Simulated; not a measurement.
## Phonon-limited resistivity of Au-Ir-Ir-Au stack of (111) layers

Wanted: the electron–phonon coupling λ, α²F(ω) and the phonon-limited resistivity of Au-Ir-Ir-Au stack of (111) layers, on meshes from cheap to dear.

Calculated with an electronic-structure code; DFT PBE, scalar-relativistic, plane waves, PAW; PAW set soft_1.

Report form: the programs' logs are mostly left out.

In doubt: the program doubts the meshes or the phonons of the coupling sums (step 6), which bears on λ, Tc and transport values.

**1. The starting structure**

The cell holds 4 atoms: 2 Au and 2 Ir. Its edges and angles: a = 2.715 Å, b = 2.715 Å, c = 17.651 Å, α = 90.0°, β = 90.0°, γ = 120.0°. Vacuum lies along c.

As a file:

```cif
data_structure
_symmetry_space_group_name_H-M 'P 1'
_symmetry_Int_Tables_number 1
_cell_length_a 2.7153
_cell_length_b 2.7153
_cell_length_c 17.6511
_cell_angle_alpha 90.000
_cell_angle_beta 90.000
_cell_angle_gamma 120.000
_cell_volume 112.70
loop_
_atom_site_label
_atom_site_type_symbol
_atom_site_fract_x
_atom_site_fract_y
_atom_site_fract_z
_atom_site_occupancy
Au1 Au 0.00000 0.00000 0.31160 1
Ir2 Ir 0.33333 0.66667 0.43720 1
Ir3 Ir 0.66667 0.33333 0.56280 1
Au4 Au 0.00000 0.00000 0.68840 1
```

**2. Rough relaxation**

Large forces or a large pressure at the start call for a first relaxation with loose thresholds.

File input.yaml:

```yaml
crystal:
  lattice:
    - [2.71529, 0.0, 0.0]
    - [-1.35765, 2.35151, 0.0]
    - [0.0, 0.0, 17.65108]
  atoms:
    - { symbol: Au, position: [0.0, 0.0, 0.31159575] }
    - { symbol: Ir, position: [0.33333333, 0.66666667, 0.43719858] }
    - { symbol: Ir, position: [0.66666667, 0.33333333, 0.56280142] }
    - { symbol: Au, position: [0.0, 0.0, 0.68840425] }
  periodic: [true, true, false]
kpoints:
  mp_grid: { grid: [9, 9, 1] }
hamiltonian:
  xc: pbe
  pseudopotentials: { kind: paw, paw: { folder: soft_1 } }
scf:
  occupations: { method: gaussian, width: 0.1 }
output:
  forces: true
  stress: true
  eigenvalues: true
relax:
  adjacent_minimum: "off"
  f_tol: 0.05
  max_steps: 80
  cell: { stress_2d_tol: 0.02 }
```

Launch:

```bash
$ dft run input.yaml --threads 4 --pin off --max-ram 12288MiB --backend cpu --events-out ev --progress --plain --runs-dir out
```

Wall time 32 s (4 threads of Arm Neoverse V1, shared host); peak memory 0.66 GiB.

Step by step:

| step | energy less that of the first step (eV) | largest force component (eV/Å) | volume (Å³) |
| --- | --- | --- | --- |
| 1 | 0.0000 | 2.2081 | 236.90 |
| 2 | -0.4981 | 0.9794 | 252.93 |
| 3 | -0.5538 | 0.1270 | 249.89 |
| 4 | -0.5588 | 0.0114 | 248.39 |
| 5 | -0.5589 | 0.0077 | 248.72 |
| 6 | -0.5590 | 0.0004 | 248.97 |
| 7* | -0.5603 | 0.0005 | 248.97 |
| 8 | -0.5603 | 0.0000 | 248.95 |
| 9* | -0.5603 | 0.0000 | 248.95 |

Relaxation steps marked * repeat the geometry before them on a plane-wave basis chosen anew for their cell, so energy and pressure can jump there.

The run keeps the 12 symmetry operations that it works with, so distortions that break them were not tested.

| cell as run | before | after | change |
| --- | --- | --- | --- |
| a (Å) | 2.715 | 2.783 | +2.5 % |
| b (Å) | 2.715 | 2.783 | +2.5 % |

The atoms that moved most (Å, along periodic axes as changes of fractional coordinates times the final cell, across vacuum about the mean position):

| atom | dx | dy | dz | length |
| --- | --- | --- | --- | --- |
| Au1 | 0.000 | 0.000 | -0.158 | 0.158 |
| Au4 | 0.000 | 0.000 | 0.158 | 0.158 |
| Ir2 | 0.000 | 0.000 | 0.054 | 0.054 |
| Ir3 | 0.000 | 0.000 | -0.054 | 0.054 |

Final coordinates:

```cif
data_structure
_symmetry_space_group_name_H-M 'P 1'
_symmetry_Int_Tables_number 1
_cell_length_a 2.7835
_cell_length_b 2.7835
_cell_length_c 37.1022
_cell_angle_alpha 90.000
_cell_angle_beta 90.000
_cell_angle_gamma 120.000
_cell_volume 248.95
loop_
_atom_site_label
_atom_site_type_symbol
_atom_site_fract_x
_atom_site_fract_y
_atom_site_fract_z
_atom_site_occupancy
Au1 Au 0.00000 0.00000 0.14399 1
Ir2 Ir 0.33333 0.66667 0.20945 1
Ir3 Ir 0.66667 0.33333 0.26629 1
Au4 Au 0.00000 0.00000 0.33176 1
```

This step gave:

```yaml
metallic_on_mesh: yes
gap_on_the_k_mesh: 0 eV
```

The relaxation ends with a largest force component of 1.4e-5 eV/Å.

**3. Relaxation**

Lattice constant and positions set the bands and the force constants, so the cell is relaxed first.

input.yaml, the sections that differ from step 2:

```yaml
crystal:
  lattice:
    - [2.783495747, 2.9593e-06, 0.0]
    - [-1.3917504363, 2.4105765486, 0.0]
    - [0.0, 0.0, 37.1021539564]
  atoms:
    - { symbol: Au, position: [0.0, 0.0, 0.1439851769] }
    - { symbol: Ir, position: [0.3333333333, 0.6666666667, 0.2094488489] }
    - { symbol: Ir, position: [0.6666666667, 0.3333333333, 0.2662938808] }
    - { symbol: Au, position: [0.0, 0.0, 0.3317575528] }
  periodic: [true, true, false]
kpoints:
  mp_grid: { grid: [12, 12, 1] }
relax:
  adjacent_minimum: "off"
  f_tol: 0.005
  max_steps: 80
  cell: { stress_2d_tol: 0.02 }
# hamiltonian, scf, output: as in step 2
```

It took 33 s on 4 threads; peak memory 0.71 GiB.

Step by step:

| step | energy less that of the first step (eV) | largest force component (eV/Å) | volume (Å³) |
| --- | --- | --- | --- |
| 1 | 0.0000 | 0.0716 | 248.95 |
| 2 | -0.0002 | 0.0920 | 248.22 |
| 3 | -0.0007 | 0.0090 | 248.17 |
| 4 | -0.0007 | 0.0061 | 248.35 |
| 5 | -0.0007 | 0.0001 | 248.28 |
| 6 | -0.0006 | 0.0001 | 248.28 |

The log counts 1 steps on a newly chosen plane-wave basis, not all of them marked here; energy and pressure can jump at such steps.

| cell as run | before | after | change |
| --- | --- | --- | --- |
| a (Å) | 2.783 | 2.780 | -0.1 % |
| b (Å) | 2.783 | 2.780 | -0.1 % |

The atoms that moved most (Å, along periodic axes as changes of fractional coordinates times the final cell, across vacuum about the mean position):

| atom | dx | dy | dz | length |
| --- | --- | --- | --- | --- |
| Au4 | 0.000 | 0.000 | 0.013 | 0.013 |
| Au1 | 0.000 | 0.000 | -0.013 | 0.013 |

Final coordinates:

```xyz
4
Lattice="2.7797 0.0000 0.0000 -1.3899 2.4073 0.0000 0.0000 0.0000 37.1022" Properties=species:S:1:pos:R:3
Au    0.0000    0.0000    5.3296
Ir    0.0000    1.6049    7.7713
Ir    1.3899    0.8024    9.8798
Au    0.0000    0.0000   12.3215
```

**4. Tight relaxation**

No force is left; the cell is relaxed once more with another smearing and tight thresholds.

input.yaml, the sections that differ from step 3:

```yaml
crystal:
  lattice:
    - [2.7797489397, 2.9553e-06, 0.0]
    - [-1.3898770292, 2.4073317203, 0.0]
    - [0.0, 0.0, 37.1021539564]
  atoms:
    - { symbol: Au, position: [0.0, 0.0, 0.1436466802] }
    - { symbol: Ir, position: [0.3333333333, 0.6666666667, 0.2094561734] }
    - { symbol: Ir, position: [0.6666666667, 0.3333333333, 0.2662865563] }
    - { symbol: Au, position: [0.0, 0.0, 0.3320960495] }
  periodic: [true, true, false]
scf:
  occupations: { method: methfessel_paxton, width: 0.2 }
relax:
  adjacent_minimum: "off"
  f_tol: 0.001
  max_steps: 60
  cell: { stress_2d_tol: 0.002 }
# kpoints, hamiltonian, output: as in step 3
```

Wall time 34 s (4 threads); peak memory 0.72 GiB.

Little changed from the start: no atom moved by 0.005 Å and no cell edge by 0.1 %.

**5. Lattice stability: q 2×2×1, k 6×6×1**

Couplings are defined for a stable lattice alone, so phonons come first.

File input.yaml:

```yaml
crystal:
  lattice:
    - [2.7797179357, 2.9553e-06, 0.0]
    - [-1.3898615272, 2.40730487, 0.0]
    - [0.0, 0.0, 37.1021539564]
  atoms:
    - { symbol: Au, position: [0.0, 0.0, 0.1436562246] }
    - { symbol: Ir, position: [0.3333333333, 0.6666666667, 0.2094746383] }
    - { symbol: Ir, position: [0.6666666667, 0.3333333333, 0.2662680914] }
    - { symbol: Au, position: [0.0, 0.0, 0.3320865051] }
  periodic: [true, true, false]
kpoints:
  mp_grid: { grid: [6, 6, 1] }
hamiltonian:
  xc: pbe
  pseudopotentials: { kind: paw, paw: { folder: soft_1 } }
scf:
  occupations: { method: methfessel_paxton, width: 0.2 }
output:
  eigenvalues: true
phonons:
  method: dfpt
  qmesh: [2, 2, 1]
  temperatures: { t_max: 1000, t_step: 50 }
  qpath:
    path:
      - [0.0, 0.0, 0.0]
      - [0.5, 0.0, 0.0]
      - [0.33333333, 0.33333333, 0.0]
      - [0.0, 0.0, 0.0]
    npoints: 10
```

Run time: 3.1 min. Hardware: 4 threads; peak memory 1.2 GiB.

Numbers from this step:

```yaml
zero_point_energy: 0.08058 eV/cell
share_of_imaginary_modes_in_the_plain_interpolation_between_solved_wavevectors: 0
highest_frequency_solved_or_plainly_interpolated: 193.6 cm⁻¹
```

Solved on the 2×2×1 mesh alone; all other wavevectors are interpolated. Phonon branches along the path, in cm⁻¹:

| point | branch 1 | branch 2 | branch 3 | branch 4 | branch 9 | branch 10 | branch 11 | branch 12 |
| --- | --- | --- | --- | --- | --- | --- | --- | --- |
| Γ | 0 | 0 | 0 | 27 | 103 | 115 | 115 | 194 |
| halfway | 44 | 57 | 64 | 68 | 125 | 127 | 142 | 184 |
| M | 49 | 54 | 89 | 91 | 158 | 163 | 180 | 180 |
| halfway | 51 | 52 | 99 | 103 | 155 | 162 | 174 | 175 |
| K | 50 | 54 | 102 | 102 | 149 | 150 | 168 | 168 |
| halfway | 50 | 53 | 77 | 81 | 133 | 135 | 146 | 181 |
| Γ | 0 | 0 | 0 | 27 | 103 | 115 | 115 | 194 |

Among the solved wavevectors the lowest mode, translations apart, is 27.4 cm⁻¹, so these are real on this k mesh.

**6. Electron–phonon run: q 2×2×1, k 6×6×1, scattering 12×12×1**

The cheapest meshes give a first estimate and the cost of a run.

input.yaml: that of step 5 with these lines changed.

```diff
@@ -31 +31,6 @@
     npoints: 10
+  electrical_resistivity:
+    mesh: [12, 12, 1]
+    temperatures: [20.0, 50.0, 77.0, 100.0, 150.0, 200.0, 300.0, 400.0, 600.0, 800.0]
+  superconductivity: { mesh: [12, 12, 1], eliashberg_equations: false }
+  electron_occupations: "off"
```

It took 3.7 min on 4 threads; peak memory 2.4 GiB; 14 min of CPU time.

Numbers from this step:

* cell height: 37.10 Å
* sheet resistance 300K: 180.1 Ω/square, mean in the plane
* resistivity at 300 K: 66.82 μΩ cm, mean of the axes, of the whole cell with its vacuum
* coupling constant λ: 0.4679
* density of states at the Fermi level: 1.876 states/eV a spin and cell
* log mean phonon energy ħω_log: 11.73 meV
* transport coupling constant λ_tr: 0.66, 0.66, 0 (xx, yy, zz)
* Drude plasma energy: 3.185, 3.185, 0 eV (xx, yy, zz), of the whole cell with its vacuum
* second-moment phonon energy ħω₂: 13.75 meV

The Eliashberg function α²F has structure finer than the step of the table below, so its rows give means over 0.5 meV, whole bins alone (the curve runs from 0.094 to 23.9 meV). Peaks (meV: height): α²F 6.28: 0.328, 6.66: 0.277, 12.84: 0.683, 13.40: 0.420, 16.59: 0.35, 18.66: 0.300, 20.15: 0.278; α²F tr 6.28: 0.537, 12.28: 0.698, 12.84: 1.32, 13.40: 0.754, 16.59: 0.479, 18.66: 0.461, 22.03: 0.254.

Table of Eliashberg function α²F by phonon energy; means over each step:

| phonon energy (meV) | α²F | α²F tr |
| --- | --- | --- |
| 0.5 | 3.8e-5 | 1.9e-5 |
| 1.0 | 2.2e-4 | 2.1e-4 |
| 1.5 | 6.7e-4 | 5.2e-4 |
| 2.0 | 0.00125 | 9.4e-4 |
| 2.5 | 0.00197 | 0.00151 |
| 3.0 | 0.00315 | 0.00233 |
| 3.5 | 0.00505 | 0.00379 |
| 4.0 | 0.00840 | 0.00618 |
| 4.5 | 0.0150 | 0.0106 |
| 5.0 | 0.0200 | 0.0160 |
| 5.5 | 0.0423 | 0.0460 |
| 6.0 | 0.190 | 0.280 |
| 6.5 | 0.239 | 0.371 |
| 7.0 | 0.130 | 0.159 |
| 7.5 | 0.0207 | 0.0191 |
| 8.0 | 0.0159 | 0.0155 |
| 8.5 | 0.0276 | 0.0236 |
| 9.0 | 0.0316 | 0.0346 |
| 9.5 | 0.0495 | 0.0596 |
| 10.0 | 0.0832 | 0.109 |
| 10.5 | 0.135 | 0.185 |
| 11.0 | 0.185 | 0.272 |
| 11.5 | 0.233 | 0.364 |
| 12.0 | 0.320 | 0.547 |
| 12.5 | 0.393 | 0.678 |
| 13.0 | 0.443 | 0.791 |
| 13.5 | 0.310 | 0.556 |
| 14.0 | 0.0993 | 0.172 |
| 14.5 | 0.0755 | 0.0663 |
| 15.0 | 0.0879 | 0.0795 |
| 15.5 | 0.0856 | 0.0913 |
| 16.0 | 0.137 | 0.170 |
| 16.5 | 0.274 | 0.369 |
| 17.0 | 0.253 | 0.326 |
| 17.5 | 0.232 | 0.285 |
| 18.0 | 0.243 | 0.325 |
| 18.5 | 0.239 | 0.337 |
| 19.0 | 0.245 | 0.351 |
| 19.5 | 0.186 | 0.244 |
| 20.0 | 0.181 | 0.216 |
| 20.5 | 0.0755 | 0.0824 |
| 21.0 | 0.138 | 0.179 |
| 21.5 | 0.145 | 0.180 |
| 22.0 | 0.227 | 0.218 |
| 22.5 | 0.0851 | 0.0694 |
| 23.0 | 0.0354 | 0.0286 |
| 23.5 | 0.0301 | 0.0176 |

The program warns of modes at or below zero frequency in the interpolation and leaves them out of its thermodynamic sums. Some states were left unconverged by the eigensolver. By its own test the run is not converged in the mesh. λ = 0.468 and 180 Ω per square at 300 K. The run's own test puts 22 % between its two finest meshes on the component of the resistivity at 300 K that moves most, so it is not converged.

**7. Coupling and resistivity: q 3×3×1, k 9×9×1, scattering 18×18×1**

The next rung changes the q mesh, which sets the reach of the force constants and couplings; the k mesh of the density and its response; the scattering mesh, which samples the Fermi surface; the phonon self-energy between the q points, now taken in.

input.yaml, the sections that differ from step 6:

```yaml
kpoints:
  mp_grid: { grid: [9, 9, 1] }
phonons:
  method: dfpt
  qmesh: [3, 3, 1]
  temperatures: { t_max: 1000, t_step: 50 }
  qpath:
    path:
      - [0.0, 0.0, 0.0]
      - [0.5, 0.0, 0.0]
      - [0.33333333, 0.33333333, 0.0]
      - [0.0, 0.0, 0.0]
    npoints: 10
  electrical_resistivity:
    mesh: [18, 18, 1]
    temperatures: [20.0, 50.0, 77.0, 100.0, 150.0, 200.0, 300.0, 400.0, 600.0, 800.0]
  superconductivity: { mesh: [18, 18, 1] }
# crystal, hamiltonian, scf, output: as in step 6
```

It took 13 min on 4 threads; peak memory 3.2 GiB; 49 min of CPU time.

Numbers from this step:

- zero point energy: 0.07748 eV/cell
- sheet resistance 300K: 97.24 Ω/square, mean in the plane
- resistivity at 300 K: 36.08 μΩ cm, mean of the axes, of the whole cell with its vacuum
- coupling constant λ: 0.3919
- density of states at the Fermi level: 1.966 states/eV a spin and cell
- log mean phonon energy ħω_log: 12.97 meV
- transport coupling constant λ_tr: 0.4709, 0.4709, 0 (xx, yy, zz)
- Drude plasma energy: 3.75, 3.75, 0 eV (xx, yy, zz), of the whole cell with its vacuum
- second-moment phonon energy ħω₂: 14.65 meV

The Eliashberg function α²F has structure finer than the step of the table below, so its rows give means over 0.5 meV, whole bins alone (the curve runs from 0.093 to 23.7 meV). Peaks (meV: height): α²F 12.35: 0.380, 13.65: 0.344, 14.58: 0.416, 16.62: 0.283, 19.59: 0.393, 20.15: 0.244, 22.01: 0.238; α²F tr 6.78: 0.293, 12.35: 0.548, 13.65: 0.487, 14.58: 0.601, 16.62: 0.332, 19.59: 0.449, 22.01: 0.218.

The Eliashberg function α²F by phonon energy; means over each step:

| phonon energy (meV) | α²F | α²F tr |
| --- | --- | --- |
| 0.5 | 0 | 0 |
| 1.0 | 6.9e-5 | 0 |
| 1.5 | 2.0e-4 | 1.1e-4 |
| 2.0 | 5.2e-4 | 2.4e-4 |
| 2.5 | 9.9e-4 | 4.3e-4 |
| 3.0 | 0.00156 | 7.9e-4 |
| 3.5 | 0.00319 | 0.00159 |
| 4.0 | 0.00556 | 0.00307 |
| 4.5 | 0.00656 | 0.00460 |
| 5.0 | 0.00822 | 0.00673 |
| 5.5 | 0.0126 | 0.0109 |
| 6.0 | 0.0392 | 0.0365 |
| 6.5 | 0.132 | 0.143 |
| 7.0 | 0.176 | 0.194 |
| 7.5 | 0.0713 | 0.0774 |
| 8.0 | 0.00961 | 0.00917 |
| 8.5 | 0.0132 | 0.0126 |
| 9.0 | 0.0184 | 0.0181 |
| 9.5 | 0.0244 | 0.0270 |
| 10.0 | 0.0388 | 0.0445 |
| 10.5 | 0.0670 | 0.0779 |
| 11.0 | 0.109 | 0.132 |
| 11.5 | 0.124 | 0.159 |
| 12.0 | 0.193 | 0.260 |
| 12.5 | 0.313 | 0.438 |
| 13.0 | 0.225 | 0.313 |
| 13.5 | 0.286 | 0.404 |
| 14.0 | 0.233 | 0.333 |
| 14.5 | 0.353 | 0.487 |
| 15.0 | 0.217 | 0.283 |
| 15.5 | 0.141 | 0.163 |
| 16.0 | 0.159 | 0.193 |
| 16.5 | 0.254 | 0.300 |
| 17.0 | 0.201 | 0.230 |
| 17.5 | 0.203 | 0.228 |
| 18.0 | 0.152 | 0.170 |
| 18.5 | 0.170 | 0.160 |
| 19.0 | 0.240 | 0.272 |
| 19.5 | 0.320 | 0.367 |
| 20.0 | 0.232 | 0.255 |
| 20.5 | 0.138 | 0.156 |
| 21.0 | 0.0958 | 0.126 |
| 21.5 | 0.156 | 0.190 |
| 22.0 | 0.190 | 0.185 |
| 22.5 | 0.0665 | 0.0724 |
| 23.0 | 0.0220 | 0.0200 |

The run reports squared frequencies that differ by up to 62 % between the solve mesh and the fine mesh. Some states were left unconverged by the eigensolver. By its own test the run is not converged in the mesh. λ = 0.392 and 97.2 Ω per square at 300 K, against 0.468 and 180 in the run with q 2×2×1, k 6×6×1, scattering 12×12×1 (-16.2 % and -46.0 %). N(E_F) moves by +4.8 % and the coupling-weighted phonon energy by +6.6 %; λ goes as N/ω², which would give -7.7 % if the matrix elements stayed. The run's own test puts 12 % between its two finest meshes on the component of the resistivity at 300 K that moves most. By the run's own test λ moves by 11 % between its two finest scattering meshes.

**8. Electron–phonon run: scattering mesh 24×24×1**

The next rung changes the scattering mesh, which samples the Fermi surface.

input.yaml: that of step 7 with these lines changed.

```diff
@@ -32,4 +32,4 @@
   electrical_resistivity:
-    mesh: [18, 18, 1]
+    mesh: [24, 24, 1]
     temperatures: [20.0, 50.0, 77.0, 100.0, 150.0, 200.0, 300.0, 400.0, 600.0, 800.0]
-  superconductivity: { mesh: [18, 18, 1] }
+  superconductivity: { mesh: [24, 24, 1] }
```

The job ended after 13 min (4 threads; peak memory 3.2 GiB; 51 min of CPU time).

This step gave:

- sheet resistance 300K: 99.91 Ω/square, mean in the plane
- resistivity at 300 K: 37.07 μΩ cm, mean of the axes, of the whole cell with its vacuum
- coupling constant λ: 0.3874
- density of states at the Fermi level: 2.029 states/eV a spin and cell
- log mean phonon energy ħω_log: 12.87 meV
- transport coupling constant λ_tr: 0.4689, 0.4689, 0 (xx, yy, zz)
- Drude plasma energy: 3.634, 3.634, 0 eV (xx, yy, zz), of the whole cell with its vacuum
- second-moment phonon energy ħω₂: 14.60 meV

Eliashberg function α²F against phonon energy; read off at these points:

| phonon energy (meV) | α²F | α²F tr |
| --- | --- | --- |
| 0.09 | 0 | 0 |
| 0.65 | 0 | 0 |
| 1.39 | 3.0e-4 | 2.0e-4 |
| 1.95 | 7.0e-4 | 3.0e-4 |
| 2.69 | 0.0016 | 6.0e-4 |
| 3.25 | 0.0025 | 0.001 |
| 3.99 | 0.004 | 0.0023 |
| 4.55 | 0.0066 | 0.0043 |
| 5.11 | 0.0093 | 0.0065 |
| 5.85 | 0.0168 | 0.0132 |
| 6.41 | 0.116 | 0.119 |
| 7.15 | 0.158 | 0.164 |
| 7.71 | 0.0093 | 0.0083 |
| 8.45 | 0.0121 | 0.012 |
| 9.01 | 0.0191 | 0.0198 |
| 9.56 | 0.0273 | 0.0312 |
| 10.31 | 0.0547 | 0.0648 |
| 10.86 | 0.103 | 0.131 |
| 11.61 | 0.130 | 0.170 |
| 12.16 | 0.258 | 0.395 |
| 12.35 | 0.339 | 0.482 |
| 12.91 | 0.229 | 0.336 |
| 13.46 | 0.271 | 0.387 |
| 13.65 | 0.307 | 0.451 |
| 14.21 | 0.202 | 0.289 |
| 14.39 | 0.384 | 0.512 |
| 14.76 | 0.301 | 0.491 |
| 15.32 | 0.180 | 0.209 |
| 16.06 | 0.179 | 0.227 |
| 16.43 | 0.265 | 0.327 |
| 16.62 | 0.263 | 0.325 |
| 17.36 | 0.194 | 0.190 |
| 17.92 | 0.209 | 0.242 |
| 18.66 | 0.207 | 0.193 |
| 19.22 | 0.247 | 0.288 |
| 19.59 | 0.419 | 0.445 |
| 19.78 | 0.258 | 0.304 |
| 20.52 | 0.116 | 0.134 |
| 21.08 | 0.104 | 0.127 |
| 21.82 | 0.185 | 0.166 |
| 22.38 | 0.0728 | 0.0784 |
| 23.12 | 0.0151 | 0.0128 |
| 23.68 | 0.0245 | 0.0067 |

The run reports squared frequencies that differ by up to 62 % between the solve mesh and the fine mesh. Some states were left unconverged by the eigensolver. By its own test the run is not converged in the mesh. λ = 0.387 and 99.9 Ω per square at 300 K, against 0.392 and 97.2 in the run with q 3×3×1, k 9×9×1, scattering 18×18×1 (-1.1 % and +2.7 %). The run's own test puts 45 % between its two finest meshes on the component of the resistivity at 300 K that moves most, more than that change. By the run's own test λ moves by 9 % between its two finest scattering meshes.

(Part 1 of 2 ends here.)

[Logs are printed without paths, hosts, clocks, repeated set-up lines and the standing remarks that a program may print on its own settings, such as how far it seeks lower states.]

[Hosts, paths, dates, database ids (printed as entryN), source tags and the programs' standing remarks are cut or masked in the printed files.]
